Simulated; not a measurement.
# I(V) of Au(111) / 4.5 Å / 5 layers Re(0001) / 4.5 Å / Au(111), part 2 of 2

Does scattering inside the middle film matter for Au(111) / 4.5 Å / 5 layers Re(0001) / 4.5 Å / Au(111)?

unnamed code; plane-wave DFT, PBE, PAW files; density and current solved under bias between two reservoirs (Landauer), atoms on ideal sites; PAW set soft_1.

So far. Step 2 (With a voltage probe of 25 meV): The biased cycles converged, and the potential of a lead differs from one period to the next by at most 50 meV, more than the few hundredths of an eV wanted.

### Step 3. Coherent transport alone

The probe is taken away, which leaves coherent transport: elastic scattering and the film's resonances stay, the loss of phase and energy in the film goes, and states bound in the film are filled by rule, by the side they lie on.

The input, input.yaml:

```yaml
crystal:
  lattice:
    - [2.8837582304, 0.0, 0.0]
    - [-1.4418791152, 2.4974078859, 0.0]
    - [0.0, 0.0, 78.2638265487]
  atoms:
    - { symbol: Au, position: [0.0, 0.0, 0.089441065] }
    - { symbol: Au, position: [0.3333333333, 0.6666666667, 0.1195262121] }
    - { symbol: Au, position: [0.6666666667, 0.3333333333, 0.1496113593] }
    - { symbol: Au, position: [0.0, 0.0, 0.1796965064] }
    - { symbol: Au, position: [0.3333333333, 0.6666666667, 0.2097816535] }
    - { symbol: Au, position: [0.6666666667, 0.3333333333, 0.2398668006] }
    - { symbol: Au, position: [0.0, 0.0, 0.2699519477] }
    - { symbol: Au, position: [0.3333333333, 0.6666666667, 0.3000370948] }
    - { symbol: Au, position: [0.6666666667, 0.3333333333, 0.3301222419] }
    - { symbol: Au, position: [0.0, 0.0, 0.360207389] }
    - { symbol: Au, position: [0.3333333333, 0.6666666667, 0.3902925362] }
    - { symbol: Re, position: [0.6666666667, 0.3333333333, 0.4477903637] }
    - { symbol: Re, position: [0.3333333333, 0.6666666667, 0.4738951818] }
    - { symbol: Re, position: [0.6666666667, 0.3333333333, 0.5] }
    - { symbol: Re, position: [0.3333333333, 0.6666666667, 0.5261048182] }
    - { symbol: Re, position: [0.6666666667, 0.3333333333, 0.5522096363] }
    - { symbol: Au, position: [0.0, 0.0, 0.6097074638] }
    - { symbol: Au, position: [0.3333333333, 0.6666666667, 0.639792611] }
    - { symbol: Au, position: [0.6666666667, 0.3333333333, 0.6698777581] }
    - { symbol: Au, position: [0.0, 0.0, 0.6999629052] }
    - { symbol: Au, position: [0.3333333333, 0.6666666667, 0.7300480523] }
    - { symbol: Au, position: [0.6666666667, 0.3333333333, 0.7601331994] }
    - { symbol: Au, position: [0.0, 0.0, 0.7902183465] }
    - { symbol: Au, position: [0.3333333333, 0.6666666667, 0.8203034936] }
    - { symbol: Au, position: [0.6666666667, 0.3333333333, 0.8503886407] }
    - { symbol: Au, position: [0.0, 0.0, 0.8804737879] }
    - { symbol: Au, position: [0.3333333333, 0.6666666667, 0.910558935] }
kpoints:
  mp_grid: { grid: [8, 8, 1] }
hamiltonian:
  xc: pbe
  pseudopotentials: { kind: paw, paw: { folder: soft_1 } }
scf:
  occupations: { method: fermi_dirac, width: 0.1 }
  max_iter: 80
output:
  current_voltage:
    leads: [[4, 5], [20, 21]]
    bias: [0.5]
    kmesh: [14, 14]
    de: 0.036
    electrode_ends: [10, 16]
  write_potential: true
  write_density: true
  volumetric_format: npy
```

On the command line:

```
$ dft run input.yaml --threads 4 --pin off --max-ram 15360MiB --backend cpu --events-out ev --progress --plain --runs-dir out
```

Numbers of over 12 decimals in the logs are rounded to 6 here.

Log:

```text
[...]
Crystal: 27 atoms, lattice volume = 563.650 Å³
Basis set: ecut = 420 eV, 10989 PW (Γ)
Bands: 296, of which v1, the nominal top of the filled ones, is band 247 counted from 1 (246 counted from 0)
Symmetry: 6 space group operations
[...]
k-points: 10 of 64 (time reversal used)
[...]
SCF iter   1: F=—  HF=-343689.786935 eV  |F-HF|=—  |Δ(HF+E_count)|=         —  Δρ=8.71e-2  dr2=5.06e3  ethr=3.10e-3  ⟨swp⟩=6.2  Hψ=11125  notcnv=0  defer=117
[...]
SCF iter  12: F=-343668.065086 eV  HF=-343668.065086 eV  |F-HF|=4.81e-8  |Δ(HF+E_count)|=   3.85e-8  Δρ=2.93e-6  dr2=8.08e-8  ethr=2.03e-11  ⟨swp⟩=13.2  Hψ=14950  notcnv=0
SCF 1 converged in 12 iterations: F = -343668.065086 eV  dr2 = 8.08e-8
[...]
bias +0 V, iteration  1: dr2 2.08e-1 eV, mean Fermi level 15.8101 eV
bias +0 V, iteration  2: dr2 4.16e-3 eV, mean Fermi level 15.8057 eV
bias +0 V, iteration  3: dr2 7.85e-4 eV, mean Fermi level 15.8119 eV
bias +0 V, iteration  4: dr2 1.40e-5 eV, mean Fermi level 15.8102 eV
bias +0 V, iteration  5: dr2 1.23e-6 eV, mean Fermi level 15.8107 eV
bias +0 V, iteration  6: dr2 1.53e-7 eV, mean Fermi level 15.8108 eV
bias +0 V, iteration  7: dr2 2.96e-8 eV, mean Fermi level 15.8109 eV
bias +0.5 V, iteration  1: dr2 1.50e2 eV, mean Fermi level 15.8536 eV
bias +0.5 V, iteration  2: dr2 1.87e1 eV, mean Fermi level 15.8303 eV
bias +0.5 V, iteration  3: dr2 8.41e-1 eV, mean Fermi level 15.8338 eV
bias +0.5 V, iteration  4: dr2 9.57e-3 eV, mean Fermi level 15.8266 eV
bias +0.5 V, iteration  5: dr2 1.33e-3 eV, mean Fermi level 15.8262 eV
bias +0.5 V, iteration  6: dr2 5.80e-5 eV, mean Fermi level 15.8259 eV
bias +0.5 V, iteration  7: dr2 1.53e-5 eV, mean Fermi level 15.8259 eV
bias +0.5 V, iteration  8: dr2 6.63e-6 eV, mean Fermi level 15.8259 eV
bias +0.5 V, iteration  9: dr2 2.25e-7 eV, mean Fermi level 15.8259 eV
bias +0.5 V, iteration 10: dr2 1.34e-8 eV, mean Fermi level 15.8259 eV
transmission: 125 of 1248 steps passed
transmission: 250 of 1248 steps passed
[...]
transmission: 1272 of 1272 steps passed
[...]
SCF converged after 12 iterations
Free energy (F): -343668.065086 eV
[...]
Internal energy: -343667.544556 eV  (E = F + TS)
E sigma→0 (E₀):  -343667.804821 eV
Entropy (-TS):   -0.520530 eV (-19.279 meV/atom)
Fermi energy:    15.803686 eV
[...]
--- Band table (eV; the first three rows and the last of 10) ---
  k-point 0: bands = [... 243 lower, 13.8203, 13.8203, 13.9050, 13.9343, 14.0740, 14.0740, 14.2337, 14.3568, ... 45 higher]
  k-point 1: bands = [... 243 lower, 14.0220, 14.0609, 14.2488, 14.4144, 14.5055, 14.5171, 14.5438, 14.6562, ... 45 higher]
  k-point 2: bands = [... 243 lower, 14.3883, 14.4054, 14.4572, 14.7357, 15.0347, 15.1047, 15.1577, 15.2372, ... 45 higher]
  k-point 9: bands = [... 243 lower, 17.9220, 17.9223, 18.0266, 18.0548, 18.1682, 18.1684, 18.2440, 18.2457, ... 45 higher]
--- Current–voltage curve ---
[...]
electrodes : end at 30.55 and 47.72 Å
  density    : 317 bands, filled at a thermal energy of 1.000e-1 eV; current at 300 K
[...]
At 0 V the conductance is 3.5768e-6 S, 4.9664e13 S/m².
  At 0.5 V, more electrons lie in bound states, which couple to no lead and are filled by their side, than have moved since 0 V: before a thin film that holds them the field can be low. See output.current_voltage.electrode_ends.
```

Wall time 8.5 min (4 threads of Arm Neoverse V1, shared host); peak memory 4 GiB.

Numbers from this step:

* conductance at 0 V: 4.97e13 S/m²
* conductance at 0 V per cell: 0.04616 G₀
* current at 0.5 V: 2.76e-6 A
* voltage drop at 0.5 V: 0.4666 V
* I/V at the lowest positive bias, per cell: 0.07112 G₀

Cell area 7.202 Å². The current through one cell, I by bias:

```tsv
bias (V)	current through one cell, I (μA)
0.000	0
0.500	2.76
```

Curves for up to five of the biases; the window between the two Fermi levels is ±V/2. Table of transmission per spin, zone mean by energy, zero at the mean Fermi level; read off at these points:

```tsv
energy (eV)	0 V	0.5 V
-0.540	-	0.0612
-0.504	-	0.0508
-0.468	-	0.111
-0.432	-	0.0906
-0.396	-	0.0378
-0.360	-	0.0338
-0.324	-	0.0415
-0.288	0.0614	0.0338
-0.252	0.0531	0.0352
-0.216	0.0587	0.0299
-0.180	0.0400	0.0367
-0.144	0.0242	0.0265
-0.108	0.0467	0.0481
-0.072	0.0382	0.0383
-0.036	0.0306	0.0437
0.000	0.0536	0.148
0.036	0.0400	0.0881
0.072	0.0514	0.109
0.108	0.0835	0.0963
0.144	0.0971	0.0886
0.180	0.109	0.120
0.216	0.113	0.0868
0.252	0.0921	0.0887
0.288	0.138	0.0992
0.324	-	0.117
0.360	-	0.135
0.396	-	0.140
0.432	-	0.135
0.468	-	0.127
0.504	-	0.114
0.540	-	0.104
```

Open channels of the leads at 0 V, zone mean against energy, zero at the Fermi level:

```tsv
energy (eV)	channels left	channels right
-0.288	0.781	0.781
-0.252	0.842	0.842
-0.216	0.842	0.842
-0.180	0.842	0.842
-0.144	0.811	0.811
-0.108	0.811	0.811
-0.072	0.811	0.811
-0.036	0.811	0.811
0.000	0.811	0.811
0.036	0.811	0.811
0.072	0.811	0.811
0.108	0.811	0.811
0.144	0.811	0.811
0.180	0.811	0.811
0.216	0.811	0.811
0.252	0.811	0.811
0.288	0.811	0.811
```

Hartree potential energy less that at 0 V, planar mean, 0.5 V against z:

```tsv
z (Å)	Hartree potential energy less that at 0 V, planar mean, 0.5 V (eV)
0	0.0137
5	0.234
10	0.262
15	0.254
20	0.247
25	0.248
30	0.243
35	-0.108
40	-0.0802
45	-0.0754
50	-0.228
55	-0.221
60	-0.221
65	-0.228
70	-0.231
75	-0.133
```

The conductance at 0 V is 5.0e13 S/m², 11 % under the 5.6e13 S/m² of the last finished run.

### Step 4. What came out

```json
{
  "conductance at 0 V, with the probe": "5.6e13 S/m²",
  "current density at 0.5 V, with the probe": "3.41e13 A/m²",
  "voltage drop at 0.5 V, with the probe": "0.467 V"
}
```

In words: With the voltage probe the junction passes 3.4e13 A/m² at 0.5 V and has a conductance of 5.6e13 S/m² at 0 V. With 0.052 G0 per surface cell the junction lies between tunnelling and contact. 93.4 % of the bias falls between the cuts in the two leads at 0.5 V, the rest at the reservoirs. The leads' potential fails to repeat by up to 50 meV, more than the few hundredths of an eV wanted. On every other k-point the current with the probe differs by up to 3.7 % (at 0.5 V), a sign, though no proof, that the mesh serves. On every other k-point the current without the probe differs by up to 1.3 % (at 0.5 V), a sign, though no proof, that the mesh serves. With the voltage probe the current at 0.5 V is 0.892 times that of coherent transport alone; a probe lets electrons enter the film and leave at another wavevector and energy, and it also changes the film's filling under bias. Spin-orbit coupling is left out, which matters for Au and Re. Re(0001) is stretched by 4.5 % in plane to fit Au(111), at its own atomic volume.

[Logs are printed without paths, hosts, clocks, repeated set-up lines and the standing remarks that a program may print on its own settings, such as how far it seeks lower states.]

[Hosts, paths, dates, database ids (printed as entryN), source tags and the programs' standing remarks are cut or masked in the printed files.]
